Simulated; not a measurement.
# C3N4 (graphitic carbon nitride, triazine, flat): band edges against the vacuum level

Aim: where the band edges of C3N4 (graphitic carbon nitride, triazine, flat) lie below the vacuum, level by level.

Method: density functionals and G0W0, plane waves, PAW, Coulomb interaction cut off across the vacuum.

This is a report of a sequence of runs, with most program output left out.

## 1. The structure

The cell holds 7 atoms: 3 C and 4 N. Cell: a = 4.782 Å, b = 4.782 Å, c = 23.200 Å, α = 90.0°, β = 90.0°, γ = 120.0°. Vacuum lies along c.

The structure was relaxed with PBE. The runs that relaxed it are not among those shown. The Coulomb interaction is cut off across the vacuum.

## 2. PBE, 6×6×1 mesh

The cheap functional maps the bands first; the places of the edges decide which points the dearer methods must see.

This step: DFT, PBE, plane waves, PAW; PAW set soft_1.

Input file input.yaml:

```yaml
crystal:
  lattice:
    - [4.7816677628, 0.0, 0.0]
    - [-2.3908338814, 4.141045755, 0.0]
    - [0.0, 0.0, 23.2]
  atoms:
    - { symbol: C, position: [0.1865246384, 0.8432623192, 0.5] }
    - { symbol: C, position: [0.6567376808, 0.3134753616, 0.5] }
    - { symbol: C, position: [0.6567376808, 0.8432623192, 0.5] }
    - { symbol: "N", position: [0.3368037031, 0.1631962969, 0.5] }
    - { symbol: "N", position: [0.3368037031, 0.6736074062, 0.5] }
    - { symbol: "N", position: [0.8263925938, 0.1631962969, 0.5] }
    - { symbol: "N", position: [0.8333333333, 0.6666666667, 0.5] }
  periodic: [true, true, false]
kpoints:
  mp_grid: { grid: [6, 6, 1] }
  band_path:
    path:
      - [0, 0, 0]
      - [0.5, 0, 0]
      - [0.3333333333333, 0.3333333333333, 0]
      - [0, 0, 0]
    npoints: 10
hamiltonian:
  xc: pbe
  pseudopotentials: { kind: paw, paw: { folder: soft_1 } }
scf:
  occupations: { method: fermi_dirac, width: 0.02 }
  n_extra_bands: 6
output:
  eigenvalues: true
  forces: true
  stress: true
  write_density: true
  write_potential: true
  elf: true
  volumetric_format: npy
```

The run is started by

```
$ dft run input.yaml --threads 4 --pin off --max-ram 17510MiB --backend cpu --events-out ev --progress --plain --runs-dir out
```

Elapsed: 6 s, on 4 threads of Arm Neoverse V1, shared host; peak memory 0.66 GiB.

Numbers from this step:

```
filled bands                    : 16
gap                             : 1.639 eV
valence top at                  : Γ
conduction bottom at            : Γ
least direct gap                : 1.639 eV
cell height                     : 23.20 Å
thickness between outer atoms   : 0 Å
ionisation potential (top face) : 4.516 eV
electron affinity (top face)    : 2.877 eV
```

The gap is direct, at Γ.

Table of planar mean of the electrostatic potential energy by height above the sheet's middle:

height above the sheet's middle (Å), planar mean of the electrostatic potential energy (eV) and a bar from the least value:
```
     -3.0        0.0 ##############################
     -2.5        0.0 ##############################
     -2.0        0.0 ##############################
     -1.5       -0.3 ##############################
     -1.0       -1.8 ############################
     -0.5      -12.7 ################
      0.0      -26.9 
      0.5      -12.7 ################
      1.0       -1.8 ############################
      1.5       -0.3 ##############################
      2.0        0.0 ##############################
      2.5        0.0 ##############################
      3.0        0.0 ##############################
```

## 3. r2SCAN, 6×6×1 mesh

The meta-GGA depends on the orbitals through the kinetic-energy density, which usually opens the gap somewhat.

This step: DFT, r2SCAN, plane waves, PAW; PAW set soft_1.

Edit input.yaml of step 2 so:

```diff
@@ -17,13 +17,9 @@
   band_path:
-    path:
-      - [0, 0, 0]
-      - [0.5, 0, 0]
-      - [0.3333333333333, 0.3333333333333, 0]
-      - [0, 0, 0]
-    npoints: 10
+    path: [[0.0, 0.0, 0.0], [0.5, 0.0, 0.0], [0.3333333333, 0.3333333333, 0.0]]
+    npoints: 1
 hamiltonian:
-  xc: pbe
+  xc: r2scan
   pseudopotentials: { kind: paw, paw: { folder: soft_1 } }
 scf:
-  occupations: { method: fermi_dirac, width: 0.02 }
+  occupations: { method: fixed }
   n_extra_bands: 6
@@ -33,5 +29 @@
   stress: true
-  write_density: true
-  write_potential: true
-  elf: true
-  volumetric_format: npy
```

Wall time 9.1 s (4 threads); peak memory 1.4 GiB.

Numbers from this step:

* gap: 2.053 eV
* valence top at: Γ
* conduction bottom at: Γ
* least direct gap: 2.053 eV
* cell height: 23.20 Å
* thickness between outer atoms: 0 Å
* ionisation potential (top face): 4.827 eV
* electron affinity (top face): 2.775 eV

The gap stands +0.41 eV against PBE.

## 4. HSE06, 3×3×1 mesh

The screened hybrid is the usual rung above semilocal functionals: a quarter of exact exchange, cut off beyond a few ångström.

This step: DFT, HSE06, plane waves, PAW; PAW set soft_1.

Edit input.yaml of step 3 so:

```diff
@@ -15,3 +15,3 @@
 kpoints:
-  mp_grid: { grid: [6, 6, 1] }
+  mp_grid: { grid: [3, 3, 1] }
   band_path:
@@ -20,3 +20,3 @@
 hamiltonian:
-  xc: r2scan
+  xc: hse06
   pseudopotentials: { kind: paw, paw: { folder: soft_1 } }
@@ -25,5 +25,8 @@
   n_extra_bands: 6
+  convergence: { dr2_threshold: 1.0e-10 }
 output:
   eigenvalues: true
-  forces: true
-  stress: true
+  write_density: true
+  write_potential: true
+  elf: true
+  volumetric_format: npy
```

Wall time 42 s (4 threads); peak memory 0.85 GiB.

This step gave:

| Property | Result |
| --- | --- |
| gap | 3.239 eV |
| valence top at | Γ |
| conduction bottom at | Γ |
| least direct gap | 3.239 eV |
| ionisation potential (top face) | 5.685 eV |
| electron affinity (top face) | 2.446 eV |

The gap stands +1.60 eV against PBE.

## 5. PBE0, 3×3×1 mesh

PBE0 keeps its quarter of exact exchange at all distances, which suits crystals with ε∞ near 4 best.

This step: DFT, PBE0, plane waves, PAW; PAW set soft_1.

Edit input.yaml of step 4 so:

```diff
@@ -20,3 +20,3 @@
 hamiltonian:
-  xc: hse06
+  xc: pbe0
   pseudopotentials: { kind: paw, paw: { folder: soft_1 } }
@@ -25,8 +25,3 @@
   n_extra_bands: 6
-  convergence: { dr2_threshold: 1.0e-10 }
 output:
   eigenvalues: true
-  write_density: true
-  write_potential: true
-  elf: true
-  volumetric_format: npy
```

The job ended after 39 s (4 threads; peak memory 0.87 GiB; 2.2 min of CPU time).

This step gave:

* gap: 4.008 eV
* valence top at: Γ
* conduction bottom at: Γ
* least direct gap: 4.008 eV
* ionisation potential (top face): 6.086 eV
* electron affinity (top face): 2.077 eV

The gap stands +2.37 eV against PBE.

## 6. G0W0@PBE, 105 bands, 3×3×1 mesh

Now the one-shot GW correction: screening in the RPA, then the self-energy of the levels asked for. This step takes PAW set soft_1 files.

This step: G0W0 on PBE, plane waves, PAW; PAW set soft_1.

Edit input.yaml of step 5 so:

```diff
@@ -16,7 +16,4 @@
   mp_grid: { grid: [3, 3, 1] }
-  band_path:
-    path: [[0.0, 0.0, 0.0], [0.5, 0.0, 0.0], [0.3333333333, 0.3333333333, 0.0]]
-    npoints: 1
 hamiltonian:
-  xc: pbe0
+  xc: pbe
   pseudopotentials: { kind: paw, paw: { folder: soft_1 } }
@@ -24,4 +21,7 @@
   occupations: { method: fixed }
-  n_extra_bands: 6
-output:
-  eigenvalues: true
+gw:
+  n_empty_bands: 89
+  ecut_chi: 19.5
+  qp_bands: [v2, c2]
+  qp_kpoints: band_edges
+  screening: { model: contour_deformation }
```

Elapsed: 8.6 s, on 4 threads; peak memory 0.88 GiB; 31 s of CPU time.

Numbers from this step:

```
bands summed                                 : 105
plane waves in the screening matrix          : 95
G0W0 gap on the mesh                         : 4.994 eV
k of the valence top                         : 0, 0, 0
k of the conduction bottom                   : 0, 0, 0
starting gap on the mesh                     : 1.638 eV
least direct G0W0 gap on the computed points : 4.994 eV
```

The gap on the mesh goes from 1.64 eV to 4.99 eV, a correction of +3.36 eV. The program marks an edge row as in doubt. Between the two edge states, bare exchange in place of the xc potential would open the gap by 9.79 eV, and correlation takes back 6.44 eV.

## 7. G0W0@PBE, 270 bands, 3×3×1 mesh

Bands and screening cutoff are moved together, since each hides the error of the other.

Edit input.yaml of step 6 so:

```diff
@@ -22,4 +22,4 @@
 gw:
-  n_empty_bands: 89
-  ecut_chi: 19.5
+  n_empty_bands: 254
+  ecut_chi: 39.0
   qp_bands: [v2, c2]
```

Wall time 31 s (4 threads); peak memory 2 GiB; 1.8 min of CPU time.

This step gave:

```
bands summed                                 : 270
plane waves in the screening matrix          : 269
G0W0 gap on the mesh                         : 4.384 eV
k of the valence top                         : 0, 0, 0
k of the conduction bottom                   : 0, 0, 0
starting gap on the mesh                     : 1.638 eV
least direct G0W0 gap on the computed points : 4.384 eV
```

Against the run with 3×3×1 mesh, 89 empty bands, screening to 19.5 eV, PAW set soft_1 files, the gap moves by −0.61 eV.

## 8. G0W0@PBE, 562 bands, 3×3×1 mesh

Edit input.yaml of step 7 so:

```diff
@@ -21,5 +21,6 @@
   occupations: { method: fixed }
+  convergence: { dr2_threshold: 1.0e-10 }
 gw:
-  n_empty_bands: 254
-  ecut_chi: 39.0
+  n_empty_bands: 546
+  ecut_chi: 65.0
   qp_bands: [v2, c2]
```

Run time: 1.8 min. Hardware: 4 threads; peak memory 4.6 GiB; 6.8 min of CPU time.

This step gave:

| Quantity | Value |
| --- | --- |
| bands summed | 562 |
| plane waves in the screening matrix | 553 |
| G0W0 gap on the mesh | 4.208 eV |
| k of the valence top | 0, 0, 0 |
| k of the conduction bottom | 0, 0, 0 |
| starting gap on the mesh | 1.638 eV |
| least direct G0W0 gap on the computed points | 4.208 eV |

Against the run with 3×3×1 mesh, 254 empty bands, screening to 39 eV, PAW set soft_1 files, the gap moves by −0.18 eV.

## 9. G0W0@PBE, 1020 bands, 3×3×1 mesh

Edit input.yaml of step 8 so:

```diff
@@ -21,6 +21,5 @@
   occupations: { method: fixed }
-  convergence: { dr2_threshold: 1.0e-10 }
 gw:
-  n_empty_bands: 546
-  ecut_chi: 65.0
+  n_empty_bands: 1004
+  ecut_chi: 97.5
   qp_bands: [v2, c2]
```

Elapsed: 6.2 min, on 4 threads; peak memory 11 GiB.

This step gave:

```
bands summed                                 : 1020
plane waves in the screening matrix          : 985
G0W0 gap on the mesh                         : 4.178 eV
k of the valence top                         : 0, 0, 0
k of the conduction bottom                   : 0, 0, 0
starting gap on the mesh                     : 1.638 eV
least direct G0W0 gap on the computed points : 4.178 eV
```

Against the run with 3×3×1 mesh, 546 empty bands, screening to 65 eV, PAW set soft_1 files, the gap moves by −0.03 eV.

## 10. Edges on one scale

Energies in eV below the vacuum level of the top face. Times are wall times on 4 threads of Arm Neoverse V1, shared host. The host was busy with other work, so they are no guide to cost.

```
               level   mesh  ionisation potential  electron affinity  difference     time
                 PBE  6×6×1                  4.52               2.88        1.64      6 s
              r2SCAN  6×6×1                  4.83               2.77        2.05    9.1 s
               HSE06  3×3×1                  5.69               2.45        3.24     42 s
                PBE0  3×3×1                  6.09               2.08        4.01     39 s
 G0W0@PBE, 105 bands  3×3×1                  5.58               0.58        4.99    8.6 s
 G0W0@PBE, 270 bands  3×3×1                  5.24               0.85        4.38     31 s
 G0W0@PBE, 562 bands  3×3×1                  5.32               1.11        4.21  1.8 min
G0W0@PBE, 1020 bands  3×3×1                  5.55               1.38        4.18  6.2 min
```

## 11. Outcome

* PBE: IP 4.52 eV, EA 2.88 eV
* r2SCAN: IP 4.83 eV, EA 2.77 eV
* HSE06: IP 5.69 eV, EA 2.45 eV
* PBE0: IP 6.09 eV, EA 2.08 eV
* G0W0@PBE, 1020 bands (short of the band limit): IP 5.55 eV, EA 1.38 eV
* estimated G0W0 limit: IP 5.84 eV, EA 1.70 eV
* known limits: not at the basis limit; coarse mesh for a sheet

In words: From 105 to 1020 bands the ionisation potential grows by −0.03 eV while the gap changes by −0.82 eV. A line in one over the bands estimates limits of 5.84 eV and 1.70 eV; the pair below gives 5.40 eV for the first, so the estimate is still climbing and is likely low. Against PBE, G0W0 at that limit moves the valence edge by −1.32 eV and the conduction edge by +1.18 eV. Absolute G0W0 levels, the valence edge above all, usually converge more slowly with bands than the gap, and all values hold for this one mesh. The mesh in the plane is coarse for a sheet; gap and any exciton binding can still move on denser ones. The program marks a band-edge row as in doubt, so the gap is less sure than its digits.

[Paths, hosts, dates, memory and timing lines, banners, echoed tables and standing remarks are left out of the program output.]

[Logs are printed without paths, hosts, clocks, repeated set-up lines and the standing remarks that a program may print on its own settings, such as how far it seeks lower states.]

[Runs of the session that timed out or met a known fault of the program may be left out.]

[Cells called generated may have been cut or substituted from an entry of the Crystallography Open Database or the Materials Project.]

[Hosts, paths, dates, database ids (printed as entryN), source tags and the programs' standing remarks are cut or masked in the printed files.]
